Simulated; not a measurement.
# A frame of liquid 75SiO2-25BaO (mol %) from 2000 K (179 atoms): where an added charge goes, part 2 of 3

Aim: add and remove one electron in a frame of liquid 75SiO2-25BaO (mol %) from 2000 K (179 atoms), with atoms held and relaxed, and read trapping energy and localisation.

Kohn-Sham DFT, PBE, PAW (set soft_2), plane waves.

The cell: 49 Si, 16 Ba and 114 O. The network of bonds at the start is that of the classical potential that made the cell. The Brillouin zone is sampled at Γ only, in a cell whose shortest periodic width is 14 Å. The levels lack spin–orbit coupling. The liquid is relaxed first.

So far. Step 2 (Single point at the start): The r.m.s. force at the start is 3.3 eV/Å. Step 3 (Relaxation): The relaxation converged after 55 steps, 62.1 eV below its start, with a largest force component of 0.035 eV/Å.

## (4) Single point at the relaxed geometry

The electronic structure is read at the final geometry, in a run of its own.

input.yaml reads:

```yaml
crystal:
  lattice:
    - [14.1521, 0.0, 0.0]
    - [0.0, 14.1521, 0.0]
    - [0.0, 0.0, 14.1521]
  atoms:
    - { symbol: Si, position: [0.19144, 0.0015, 0.63472] }
    - { symbol: Si, position: [0.16497, 0.8094, 0.7213] }
    - { symbol: Si, position: [0.12915, 0.93902, 0.26031] }
    - { symbol: Si, position: [0.86904, 0.68892, 0.72465] }
    - { symbol: Si, position: [0.35769, 0.12027, 0.55938] }
    - { symbol: Si, position: [0.97186, 0.80477, 0.35716] }
    [... 167 atom lines left out ...]
    - { symbol: O, position: [0.33082, 0.3873, 0.4283] }
    - { symbol: O, position: [0.51616, 0.25012, 0.13111] }
    - { symbol: O, position: [0.07418, 0.00511, 0.9747] }
    - { symbol: O, position: [0.83081, 0.73488, 0.14485] }
    - { symbol: O, position: [0.24767, 0.7335, 0.74338] }
    - { symbol: O, position: [0.45324, 0.24166, 0.95734] }
kpoints:
  mp_grid: { grid: [1, 1, 1] }
hamiltonian:
  xc: pbe
scf:
  occupations: { method: fermi_dirac, width: 0.172 }
output:
  forces: true
  stress: true
  populations: intrinsic
  dos:
    method: { smearing: { sigma: 0.08 } }
    de: 0.1
    projected: { site_lists: { Ba: [Ba], O: [O], Si: [Si] } }
  eigenvalues: true
  write_density: true
  write_potential: true
  volumetric_format: npy
  elf: true
```

On the command line:

```sh
> dft run input.yaml --threads 4 --pin off --max-ram 15872MiB --backend cpu --events-out ev --progress --plain --runs-dir out
```

Numbers of over 12 decimals in the logs are rounded to 6 here.

What it wrote:

```text
[...]
Crystal: 179 atoms, lattice volume = 2834.410 Å³
Basis set: ecut = 420 eV, 55467 PW (Γ), exchange–correlation on 192×192×192 points (8 copies of the dense FFT grid, shifted against one another)
Bands: 721, of which v1, the nominal top of the filled ones, is band 520 counted from 1 (519 counted from 0)
Symmetry: 1 space group operations
[...]
k-points: 1
[...]
SCF iter   1: F=—  HF=-191251.164696 eV  |F-HF|=—  |Δ(HF+E_count)|=         —  Δρ=1.99e-3  dr2=1.74e-1  ethr=1.77e-3  ⟨swp⟩=10.0  Hψ=4068  notcnv=0  defer=12
[...]
SCF iter   9: F=-191251.168589 eV  HF=-191251.168589 eV  |F-HF|=3.17e-8  |Δ(HF+E_count)|=   7.61e-8  Δρ=1.92e-6  dr2=9.77e-8  ethr=9.62e-12  ⟨swp⟩=20.0  Hψ=7266  notcnv=0
SCF 1 converged in 9 iterations: F = -191251.168589 eV  dr2 = 9.77e-8
[...]
SCF converged after 9 iterations
Free energy (F): -191251.168589 eV
[...]
Internal energy: -191251.168142 eV  (E = F + TS)
E sigma→0 (E₀):  -191251.168365 eV
Entropy (-TS):   -0.000447 eV (-0.002 meV/atom)
Fermi energy:    6.012378 eV
[...]
--- Forces (eV/Å), atoms counted from 1 ---
  atom   1  Si    -0.00073038    -0.00708974    -0.00093922
  atom   2  Si     0.00521131     0.00019331     0.01144010
  atom   3  Si     0.00680475     0.00368377    -0.00254764
  atom   4  Si     0.01259891     0.00305540     0.00398970
  atom   5  Si    -0.02825840    -0.01044404     0.00595110
  atom   6  Si     0.01132612     0.00020020    -0.00525653
  atom   7  Si    -0.01810154     0.00891602    -0.00648823
  atom   8  Si    -0.00391690    -0.01390506    -0.01309933
  atom   9  Si    -0.01255791    -0.00630327     0.00592880
  atom  10  Si     0.00728828    -0.00351034    -0.00501035
  atom  11  Si     0.01406774     0.00451622     0.00875365
  atom  12  Si    -0.00796868    -0.00725611    -0.00021965
  atom  13  Si     0.00479617    -0.00041640     0.00421536
  atom  14  Si     0.00435292    -0.01664438     0.00932687
[...]
atom 178  O     -0.00018976    -0.00198508    -0.00961717
  atom 179  O     -0.01341179    -0.00862046     0.00548156
  max |Σ_I F_I| component: 1.21e-4 eV/Å
--- Stress (GPa, compression-positive) ---
       -0.171361      -0.281208      -0.028478
       -0.281208      -0.554776       0.172758
       -0.028479       0.172759      -1.555313
  P = ⅓ Tr σ = -0.7605 GPa (-7.605 kbar)
--- Band table (eV) ---
[...]
--- intrinsic populations: 179 sites ---
  site symbol       q [e]
     0     Si      2.3439
     1     Si      2.2660
     2     Si      2.2619
[...]
178      O      6.9267
  spilling = 0.000000 (of n_electrons = 1040.000000)
```

It took 2.3 min on 4 threads of Arm Neoverse V1, shared host; peak memory 4.9 GiB; 9 min of CPU time.

Read from the output:

| Property | Result |
| --- | --- |
| free energy | -191251.1686 eV |
| free energy per atom | -1068.4423 eV/atom |
| SCF cycles | 9 |
| pressure | -0.7605 GPa |
| r.m.s. force component | 0.00771 eV/Å |
| longest force | 0.04523 eV/Å |
| Fermi energy | 6.012 eV |
| gap (highest filled to lowest empty level) | 3.605 eV |

Intrinsic-atomic-orbital charges by element and coordination:

```tsv
element	coordination	atoms	mean charge (e)	spread	least	most
Ba	all	16	1.84	0.0151	1.82	1.87
Ba	4	2	1.87	0.003	1.86	1.87
Ba	5	7	1.84	0.0159	1.82	1.87
Ba	6	1	1.84	0	1.84	1.84
Ba	7	4	1.85	0.012	1.83	1.86
Ba	8	1	1.83	0	1.83	1.83
Ba	9	1	1.83	0	1.83	1.83
O	all	114	-0.979	0.116	-1.23	-0.813
O	2	57	-0.917	0.0678	-1.19	-0.875
O	3	51	-1.03	0.121	-1.23	-0.813
O	4	6	-1.10	0.108	-1.21	-0.945
Si	all	49	1.67	0.0558	1.53	1.76
Si	4	48	1.68	0.0557	1.53	1.76
Si	5	1	1.62	0	1.62	1.62
```

States in the cell by windows of 1 eV, zero at the Fermi level; the larger projections on atomic orbitals stand beside the total:

```tsv
from (eV)	to (eV)	total	O p	Si p	Ba p
-14	-13	14.5	0.5	0.1	13.8
-13	-12	86.1	7.2	0.7	75.4
-12	-11	24.1	15.2	1.3	1.1
-11	-10	26.1	17.7	2.4	0.2
-10	-9	34.0	24.5	4.8	0.2
-9	-8	61.2	46.9	11.7	0.2
-8	-7	22.6	17.6	3.6	0.1
-7	-6	78.2	63.7	7.4	0.4
-6	-5	121.9	107.0	6.5	0.6
-5	-4	139.0	128.5	3.7	0.7
-4	-3	97.7	91.0	2.4	0.8
-3	-2	70.4	65.9	1.6	0.6
-2	-1	4.1	3.9	0.1	0.0
-1	1	0.0	0.0	0.0	0.0
1	2	2.0	0.0	0.0	0.0
2	3	11.7	0.9	1.2	0.0
3	4	58.0	3.0	7.7	0.1
4	5	83.2	4.6	14.3	0.1
```

The curve was stored every 0.100 eV, coarse against its broadening of 0.08 eV, so these counts are rough.

Between -26 and -14 eV lie 228 more states.

The levels nearest the highest filled one (over half full), pooled over k-points and spins:

```tsv
level less the highest filled one (eV)	occupation
-0.382	2
-0.290	2
-0.194	2
-0.124	2
-0.0211	2
0	2
3.60	0
4.35	0
4.59	0
4.68	0
4.72	0
4.81	0
```

ELF in the ac plane at fractional y = 0.387, with atoms of Si and Ba and O within 0.2 Å of it. It is the smooth field of the valence electrons, not physical close to the nuclei.

Values, 13 rows by 16 columns, each cell a mean:
```
0.36 0.12 0.12 0.52 0.51 0.69 0.34 0.10 0.48 0.49 0.09 0.08 0.35 0.42 0.44 0.73
0.03 0.08 0.33 0.36 0.58 0.55 0.14 0.20 0.53 0.41 0.04 0.12 0.74 0.77 0.32 0.07
0.56 0.31 0.74 0.69 0.22 0.69 0.55 0.44 0.69 0.72 0.13 0.13 0.31 0.49 0.23 0.60
0.77 0.24 0.46 0.53 0.29 0.55 0.49 0.20 0.37 0.25 0.05 0.10 0.13 0.04 0.55 0.71
0.32 0.11 0.19 0.38 0.70 0.46 0.09 0.26 0.11 0.01 0.04 0.39 0.64 0.21 0.15 0.45
0.15 0.05 0.07 0.31 0.69 0.48 0.04 0.12 0.22 0.05 0.16 0.23 0.31 0.18 0.07 0.25
0.21 0.05 0.30 0.21 0.43 0.56 0.24 0.70 0.73 0.43 0.27 0.21 0.61 0.67 0.44 0.28
0.13 0.03 0.19 0.12 0.59 0.70 0.46 0.61 0.75 0.45 0.15 0.12 0.52 0.67 0.35 0.28
0.28 0.36 0.71 0.69 0.29 0.39 0.14 0.08 0.14 0.04 0.01 0.01 0.05 0.09 0.27 0.67
0.12 0.33 0.71 0.73 0.31 0.01 0.20 0.65 0.60 0.18 0.42 0.30 0.30 0.70 0.47 0.23
0.64 0.14 0.18 0.17 0.10 0.03 0.25 0.73 0.67 0.25 0.72 0.54 0.35 0.66 0.52 0.37
0.37 0.39 0.39 0.07 0.10 0.03 0.01 0.09 0.21 0.19 0.12 0.34 0.63 0.34 0.05 0.21
0.37 0.67 0.67 0.17 0.48 0.47 0.06 0.28 0.71 0.73 0.19 0.54 0.70 0.55 0.42 0.71
```
Columns run along a (14.2 Å), rows up along c (14.2 Å). Atoms in or near the plane, at fractional coordinates: Si at (0.94, 0.45), Si at (0.73, 0.53), Ba at (0.30, 0.94), O at (0.18, 0.79), O at (0.28, 0.61), O at (0.78, 0.05), O at (0.83, 0.46), O at (0.54, 0.81), O at (0.55, 0.01), O at (0.33, 0.43).

Electrostatic potential energy in the ac plane at fractional y = 0.387, with atoms of Si and Ba and O within 0.2 Å of it. With pseudopotentials it is smooth inside the atoms' cores, unlike the true potential.

Ten even steps from '0' (-38 eV) to '9' (10 eV), each cell a mean:
```
8989999985200147899996579999999853367425
9999999974100036899999999999999865578999
9999999986422368999999999999999611589999
9999998899877889999973489999999733699999
6789961038999767887730059998899999998866
1368972137888424620145799998889999987521
0258998764478878610037999999999999987310
3579999864568999864578999999999999998643
8899999987313899999999999999998999999888
9999999997202899999999999998767899999999
9999999998767899999888899984101589999999
8999999997656899987533578983000466787667
7899999998775469984100258987545400151002
7899999999971017985211258999999842450002
8999887778996469998655689999999999986457
9998742235899999999988999999999999999888
9998510003689999999999999999999999998889
9998631114789999999778889999999996567788
9999876668899999996114778877998861026778
8999998899999999998667889977876675578889
8888999999999999999999999999865578999999
7546889999999999999999999999974368999998
5114568999988999999986469999960017999988
7656789998655678999960017999985456788534
```
Columns run along a (14.2 Å; values clipped at the 3rd and 97th percentile), rows up along c (14.2 Å). Atoms in or near the plane, at fractional coordinates: Si at (0.94, 0.45), Si at (0.73, 0.53), Ba at (0.30, 0.94), O at (0.18, 0.79), O at (0.28, 0.61), O at (0.78, 0.05), O at (0.83, 0.46), O at (0.54, 0.81), O at (0.55, 0.01), O at (0.33, 0.43).

Filled and empty levels are parted by 3.60 eV (at Γ alone); a semilocal functional tends to put such gaps too low. In a disordered cell it changes from sample to sample and from frame to frame. Mean intrinsic-atomic-orbital charges: Ba +1.84, O -0.98, Si +1.67 e.

## (5) An extra electron, atoms held

The electron count changes by one with the atoms held: a vertical process, on a uniform background, with spin and a narrow Fermi–Dirac smearing. Its energy against the neutral cell hangs on the program's zero of potential.

input.yaml reads:

```yaml
crystal:
  lattice:
    - [14.1521, 0.0, 0.0]
    - [0.0, 14.1521, 0.0]
    - [0.0, 0.0, 14.1521]
  atoms:
    [... the 179 atom lines of step 4 ...]
total_charge: -1
kpoints:
  mp_grid: { grid: [1, 1, 1] }
hamiltonian:
  xc: pbe
scf:
  occupations: { method: fermi_dirac, width: 0.01 }
  lower_state_search: "off"
output:
  forces: true
  stress: true
  populations: intrinsic
  dos:
    method: { smearing: { sigma: 0.15 } }
    de: 0.1
    projected: { site_lists: { Ba: [Ba], O: [O], Si: [Si] } }
  eigenvalues: true
  write_density: true
  write_potential: true
  volumetric_format: npy
magnetization:
  spin_polarized: true
  initial_magnetization: 1
```

What it wrote:

```text
[...]
Crystal: 179 atoms, lattice volume = 2834.410 Å³
Basis set: ecut = 420 eV, 55467 PW (Γ), exchange–correlation on 192×192×192 points (8 copies of the dense FFT grid, shifted against one another)
Bands: 700, of which v1, the nominal top of the filled ones, is band 521 counted from 1 (520 counted from 0)
Symmetry: 1 space group operations
[...]
k-points: 1
[...]
Starting moments: Σ|m| = 1 μB on 179 of 179 sites
[...]
SCF iter   1: F=—  HF=-191351.724327 eV  |F-HF|=—  |Δ(HF+E_count)|=         —  Δρ=4.18e-2 (↑4.16e-2 ↓4.18e-2)  dr2=3.19e2  dr2_m=5.70e-2  M=1.000 μB ∫|m|=1.054 μB  β_m=1.00  ethr=3.10e-3  ⟨swp⟩=8.0  Hψ=7832  notcnv=0  defer=303
[...]
spin=Collinear: Resta preconditioning applied to the charge; magnetization (m = ρ↑ − ρ↓) channel mixes plain (no charge-response kernel on spin).
SCF iter   2: F=—  HF=-191290.545824 eV  |F-HF|=—  |Δ(HF+E_count)|=         —  Δρ=2.34e-2 (↑2.34e-2 ↓2.34e-2)  dr2=1.38e2  dr2_m=8.81e-3  M=1.000 μB ∫|m|=1.059 μB  β_m=0.30  ethr=3.10e-3  ⟨swp⟩=4.0  Hψ=3638  notcnv=0  defer=346
[...]
SCF iter   7: F=—  HF=-191243.420598 eV  |F-HF|=—  |Δ(HF+E_count)|=   6.67e-2  Δρ=7.68e-4 (↑7.68e-4 ↓7.20e-4)  dr2=5.39e-2  dr2_m=2.67e-3  M=0.722 μB ∫|m|=0.752 μB  β_m=0.30  ethr=6.21e-5  ⟨swp⟩=6.5  Hψ=2416  notcnv=0  defer=346
[...]
spin-set hold released at iteration 7 (site moments contracting): the magnetisation degrees of freedom join the quasi-Newton model from the next iteration; the mixer history was flushed
SCF iter   8: F=—  HF=-191243.435018 eV  |F-HF|=—  |Δ(HF+E_count)|=   1.44e-2  Δρ=5.53e-4 (↑5.53e-4 ↓5.05e-4)  dr2=2.91e-2  dr2_m=1.60e-3  M=0.661 μB ∫|m|=0.688 μB  β_m=0.63  ethr=5.17e-6  ⟨swp⟩=3.5  Hψ=1728  notcnv=0  defer=346
SCF iter   9: F=—  HF=-191243.468963 eV  |F-HF|=—  |Δ(HF+E_count)|=   3.39e-2  Δρ=2.50e-4 (↑2.50e-4 ↓2.15e-4)  dr2=8.75e-3  dr2_m=2.37e-4  M=0.390 μB ∫|m|=0.415 μB  β_m=0.67  ethr=2.80e-6  ⟨swp⟩=5.5  Hψ=2131  notcnv=0  defer=346
[...]
SCF iter  16: F=-191243.481030 eV  HF=-191243.481030 eV  |F-HF|=1.56e-8  |Δ(HF+E_count)|=   2.32e-7  Δρ=7.77e-7 (↑7.77e-7 ↓7.59e-7)  dr2=6.66e-8  dr2_m=1.30e-9  M=-0.000 μB ∫|m|=0.001 μB  β_m=0.86  ethr=9.61e-12  ⟨swp⟩=32.0  Hψ=16529  notcnv=0
SCF iter  17: F=-191243.481030 eV  HF=-191243.481030 eV  |F-HF|=1.86e-8  |Δ(HF+E_count)|=   2.05e-8  Δρ=5.67e-7 (↑5.67e-7 ↓5.62e-7)  dr2=2.82e-8  dr2_m=3.92e-10  M=-0.000 μB ∫|m|=0.000 μB  ethr=6.40e-12  ⟨swp⟩=6.0  Hψ=7620  notcnv=0
WARN: the starting moments were not kept: the SCF closed with an absolute magnetisation of 3.7e-4 μB, where they sum to 1 μB in size (179 sites). That is at most 0.1 of that sum. Measured as dr2_m measures the in/out step, that magnetisation stands 2.9e-10 eV from none, [...]
SCF 1 converged in 17 iterations: F = -191243.481030 eV  dr2 = 2.82e-8
[...]
SCF converged after 17 iterations
Magnetization: -0.0003 μB (520.4998 up, 520.5002 down)
Absolute magnetization: 0.0004 μB (∫|ρ↑−ρ↓|, with the PAW one-centre terms)
[...]
Per-site moments (μB) at R_I (Å): [(-2.112726538162787e-7, 0.656017), (-5.168159954649523e-7, 0.667844), (-4.644172791987374e-7, 0.664623), (-3.8672968865124224e-7, 0.651975), (-3.007236309647483e-7, 0.665589), [...]
Free energy (F): -191243.481030 eV
[...]
Internal energy: -191243.467167 eV  (E = F + TS)
E sigma→0 (E₀):  -191243.474099 eV
Entropy (-TS):   -0.013863 eV (-0.077 meV/atom)
Fermi energy:    7.694733 eV
[...]
Σ components = -191243.481030   (vs F -191243.481030, Δ=0.00e0)
--- Forces (eV/Å), atoms counted from 1 ---
  atom   1  Si     0.01799711    -0.04108716    -0.00566860
  atom   2  Si    -0.03561347    -0.02252649     0.02481487
  atom   3  Si    -0.03246425    -0.00993991    -0.00183395
  atom   4  Si     0.00084800     0.06460846     0.04149444
[...]
atom 179  O     -0.02329285     0.01107719     0.01504783
  max |Σ_I F_I| component: 6.51e-5 eV/Å
--- Stress (GPa, compression-positive) ---
       -0.082236      -0.268180      -0.022228
       -0.268180      -0.467903       0.173860
       -0.022228       0.173860      -1.462105
  P = ⅓ Tr σ = -0.6707 GPa (-6.707 kbar)
--- Band table (eV) ---
[...]
--- intrinsic populations: 179 sites ---
  site symbol       q [e]    m [muB]
     0     Si      2.3477    -0.0000
     1     Si      2.2726    -0.0000
     2     Si      2.2693    -0.0000
[...]
178      O      6.9283    -0.0000
  spilling = -0.000000 (of n_electrons = 1041.000000)
```

It took 6.3 min on 4 threads; peak memory 8.5 GiB; 25 min of CPU time.

The program notes that starting moments were not kept.

An extra electron, atoms held: the energy stands 7.69 eV above that of the reference. An odd electron should give 1 μB; this run ended with the carrier shared between both spins.

The levels nearest the highest filled one (over half full), pooled over k-points and spins:

```tsv
level less the highest filled one (eV)	occupation
-3.65	1
-3.65	1
0	0.5
0	0.5
0.759	0
0.759	0
0.994	0
0.994	0
```

## (6) An extra electron, atoms relaxed

The atoms now respond to the charge; the energy gained comes from screening by the atoms, from trapping if the charge localises, and from any strain left in the reference.

input.yaml, the sections that differ from step 5:

```yaml
output:
  forces: true
relax:
  f_tol: 0.05
  max_steps: 90
# crystal, total_charge, kpoints, hamiltonian, scf, magnetization: as in step 5
```

What it wrote:

```text
[...]
Crystal: 179 atoms, lattice volume = 2834.410 Å³
Basis set: ecut = 420 eV, 55467 PW (Γ), exchange–correlation on 192×192×192 points (8 copies of the dense FFT grid, shifted against one another)
Bands: 700, of which v1, the nominal top of the filled ones, is band 521 counted from 1 (520 counted from 0)
Symmetry: 1 space group operations
[...]
k-points: 1
[...]
Starting moments: Σ|m| = 1 μB on 179 of 179 sites
[...]
SCF iter   1: F=—  HF=-191351.724325 eV  |F-HF|=—  |Δ(HF+E_count)|=         —  Δρ=4.18e-2 (↑4.16e-2 ↓4.18e-2)  dr2=3.19e2  dr2_m=5.70e-2  M=1.000 μB ∫|m|=1.054 μB  β_m=1.00  ethr=3.10e-3  ⟨swp⟩=8.0  Hψ=7832  notcnv=0  defer=303
[...]
SCF iter   2: F=—  HF=-191290.545832 eV  |F-HF|=—  |Δ(HF+E_count)|=         —  Δρ=2.34e-2 (↑2.34e-2 ↓2.34e-2)  dr2=1.38e2  dr2_m=8.81e-3  M=1.000 μB ∫|m|=1.059 μB  β_m=0.30  ethr=3.10e-3  ⟨swp⟩=4.0  Hψ=3638  notcnv=0  defer=346
[...]
SCF iter   7: F=—  HF=-191243.420571 eV  |F-HF|=—  |Δ(HF+E_count)|=   6.66e-2  Δρ=7.68e-4 (↑7.68e-4 ↓7.20e-4)  dr2=5.39e-2  dr2_m=2.67e-3  M=0.722 μB ∫|m|=0.752 μB  β_m=0.30  ethr=6.21e-5  ⟨swp⟩=6.5  Hψ=2416  notcnv=0  defer=346
[...]
SCF iter  13: F=-191243.481026 eV  HF=-191243.481022 eV  |F-HF|=3.97e-6  |Δ(HF+E_count)|=   3.66e-5  Δρ=8.65e-6 (↑8.65e-6 ↓7.67e-6)  dr2=8.44e-6  dr2_m=3.14e-7  M=0.009 μB ∫|m|=0.011 μB  ethr=5.54e-9  ⟨swp⟩=4.0  Hψ=3480  notcnv=0
[...]
SCF 1 converged in 13 iterations: F = -191243.481026 eV  dr2 = 8.44e-6
[...]
relax step   1: F+E_penalty+E_count = -191243.48102557 eV  Δ(F+E_penalty+E_count) = +0.000e0 eV  max|allowed force component| = 1.040e-1 eV/Å  Δτ_max = 0.0000 Å  (13 SCF iters, dr2 threshold 6.25e-5 eV, accepted)
[...]
relax step   2: F+E_penalty+E_count = -191243.46582705 eV  Δ(F+E_penalty+E_count) = +1.520e-2 eV  max|allowed force component| = 2.123e-1 eV/Å  Δτ_max = 0.0729 Å  (14 SCF iters, rejected (line search))
[...]
relax step   3: F+E_penalty+E_count = -191243.48981300 eV  Δ(F+E_penalty+E_count) = -8.787e-3 eV  max|allowed force component| = 5.225e-2 eV/Å  Δτ_max = 0.0248 Å  (9 SCF iters, accepted)
[...]
relax step   4: F+E_penalty+E_count = -191243.47481973 eV  Δ(F+E_penalty+E_count) = +1.499e-2 eV  max|allowed force component| = 1.998e-1 eV/Å  Δτ_max = 0.1000 Å  (9 SCF iters, rejected (line search))
[...]
relax step   5: F+E_penalty+E_count = -191243.49346461 eV  Δ(F+E_penalty+E_count) = -3.652e-3 eV  max|allowed force component| = 2.497e-2 eV/Å  Δτ_max = 0.0331 Å  (9 SCF iters, accepted)
NSCF: frozen V_eff on 1 k-points
the band table was solved once a step of the walk had ended and its energy, with any forces and stress, was formed, with the checks that follow a solve (6377 applications of the Hamiltonian). They found nothing against the state; the energy, forces and stress were not computed again (output.eigenvalues in the input reference)
SCF converged after 9 iterations
Magnetization: 0.0000 μB (520.5000 up, 520.5000 down)
Absolute magnetization: 0.0000 μB (∫|ρ↑−ρ↓|, with the PAW one-centre terms)
[...]
Per-site moments (μB) at R_I (Å): [(1.3714232122596714e-8, 0.656225), (3.891766027210913e-8, 0.668375), (3.382815412778512e-8, 0.665059), (2.977456307582105e-8, 0.652519), (2.072467374013879e-8, 0.665996), [...]
Free energy (F): -191243.493465 eV
[...]
Internal energy: -191243.479602 eV  (E = F + TS)
E sigma→0 (E₀):  -191243.486533 eV
Entropy (-TS):   -0.013863 eV (-0.077 meV/atom)
Fermi energy:    7.673130 eV
[...]
Σ components = -191243.493465   (vs F -191243.493465, Δ=0.00e0)
--- Forces (eV/Å), atoms counted from 1 ---
  atom   1  Si    -0.00133003     0.00325044    -0.00296267
  atom   2  Si     0.00009179    -0.00312024    -0.00222045
  atom   3  Si     0.00157695    -0.00642710     0.00532681
  atom   4  Si    -0.00291091     0.00026969    -0.00190532
[...]
atom 179  O     -0.00166983    -0.00190971     0.00500430
  max |Σ_I F_I| component: 1.86e-5 eV/Å
--- Band table (eV) ---
[...]
--- Relaxed structure (5 steps of the walk, 3 accepted, 0 SCFs on fresh bases) ---
  F+E_penalty+E_count = -191243.49346461 eV   max|allowed force component| = 2.497e-2 eV/Å
  atoms:
    - { symbol: Si, position: [0.191592, 0.00160205, 0.634781] }
    - { symbol: Si, position: [0.165088, 0.809534, 0.721193] }
    - { symbol: Si, position: [0.129052, 0.939284, 0.260219] }
    - { symbol: Si, position: [0.869233, 0.688568, 0.724439] }
[...]
- { symbol: O, position: [0.452970, 0.242027, 0.957597] }
```

Wall time 16 min (4 threads); peak memory 9.2 GiB.

The relaxation converged after 5 steps, 0.0124 eV below its start, with a largest force component of 0.025 eV/Å.

An extra electron, atoms relaxed: the energy stands 7.68 eV above that of the reference. An odd electron should give 1 μB; this run ended with the carrier shared between both spins.

[end of part 2 of 3]

[Logs are printed without paths, hosts, clocks, repeated set-up lines and the standing remarks that a program may print on its own settings, such as how far it seeks lower states.]

[Hosts, paths, dates, database ids (printed as entryN), source tags and the programs' standing remarks are cut or masked in the printed files.]
